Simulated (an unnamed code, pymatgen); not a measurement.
## Indexing a powder pattern

A single-phase powder gives the lines below with Fe Kα (mean) X-rays, λ = 1.93735 Å. It contains Pb and Cd.

The pattern is calculated, not measured: kinematic powder X-ray diffraction, neutral independent atoms without anomalous dispersion, Lorentz-polarisation factor of an unpolarised beam without monochromator (pymatgen; no thermal factor). In this Laue class inequivalent planes fall at the same angle; a line is named by one strong member, which may differ between radiations. Listed are lines of intensity 0.1 or more between 10° and 80°.

2θ in degrees (relative intensity): 26.114 (4.9), 26.804 (18), 30.848 (76), 43.745 (100), 44.628 (95), 51.658 (4.2), 52.439 (4.5), 52.826 (3.0), 53.723 (6.0), 55.235 (17), 64.271 (34), 69.626 (0.7), 70.608 (1.7), 71.583 (2.5), 72.339 (16), 73.626 (16), 79.746 (19)

Q: What are the crystal system, the lattice parameters and the possible space groups?

The lines index on hexagonal axes, where 1/d² = 4(h² + hk + k²)/(3a²) + l²/c². Least squares over the listed lines gives 4/(3a²) = 0.051210 and 1/c² = 0.006044 Å⁻².

| 2θ (°) | 1/d² obs | hkl | 1/d² calc |
| --- | --- | --- | --- |
| 26.114 | 0.05439 | 003 | 0.05439 |
| 26.804 | 0.05725 | 101 | 0.05725 |
| 30.848 | 0.07538 | 012 | 0.07538 |
| 43.745 | 0.14791 | 104 | 0.14791 |
| 44.628 | 0.15363 | 110 | 0.15363 |
| 51.658 | 0.20230 | 015 | 0.20230 |
| 52.439 | 0.20803 | 113 | 0.20802 |
| 52.826 | 0.21089 | 021 | 0.21088 |
| 53.723 | 0.21757 | 006 | 0.21757 |
| 55.235 | 0.22902 | 202 | 0.22902 |
| 64.271 | 0.30154 | 024 | 0.30154 |
| 69.626 | 0.34735 | 107 | 0.34735 |
| 70.608 | 0.35594 | 205 | 0.35593 |
| 71.583 | 0.36451 | 211 | 0.36452 |
| 72.339 | 0.37120 | 116 | 0.37120 |
| 73.626 | 0.38264 | 122 | 0.38265 |
| 79.746 | 0.43801 | 018 | 0.43800 |

Cell: a = 5.1026 Å, c = 12.8632 Å; volume 290.0 Å³.

All indices obey -h+k+l=3n, so the lattice is rhombohedrally centred (R). The space group sets no further condition on zones or rows. Absences alone leave R3, R-3, R32, R3m and R-3m; intensities must choose among them.

The lines alone don't give the cell's content. In the model, 3 formula units of CdPb2 fill the cell, 32.2 Å³ a site, density 9.05 g/cm³.

The pattern was computed from this structure, CdPb₂, R-3m (no. 166):

| site | atom | x | y | z |
| --- | --- | --- | --- | --- |
| 6c | Pb | 1/3 | 2/3 | 0.9151 |
| 3a | Cd | 0 | 0 | 0 |

The structure is made up (other elements in a known structure type) and was relaxed with DFT (PBE) in that symmetry; it need not be stable. For this simulation it was changed by hand, without relaxation: the Pb site 1 is moved by 0.0241 Å.

Run times and hardware (CdPb2), all on 4 threads of Arm Neoverse V1, shared host:

| program | run | level | atoms | k-mesh | cutoff | wall time |
| --- | --- | --- | --- | --- | --- | --- |
| pymatgen | X-ray powder pattern | – | – | – | – | 1.7 s |
| unnamed code | cell relaxation | PBE | 3 | 7×7×7 | 420 eV | 33 s |

[A formula made up here can match a known compound.]
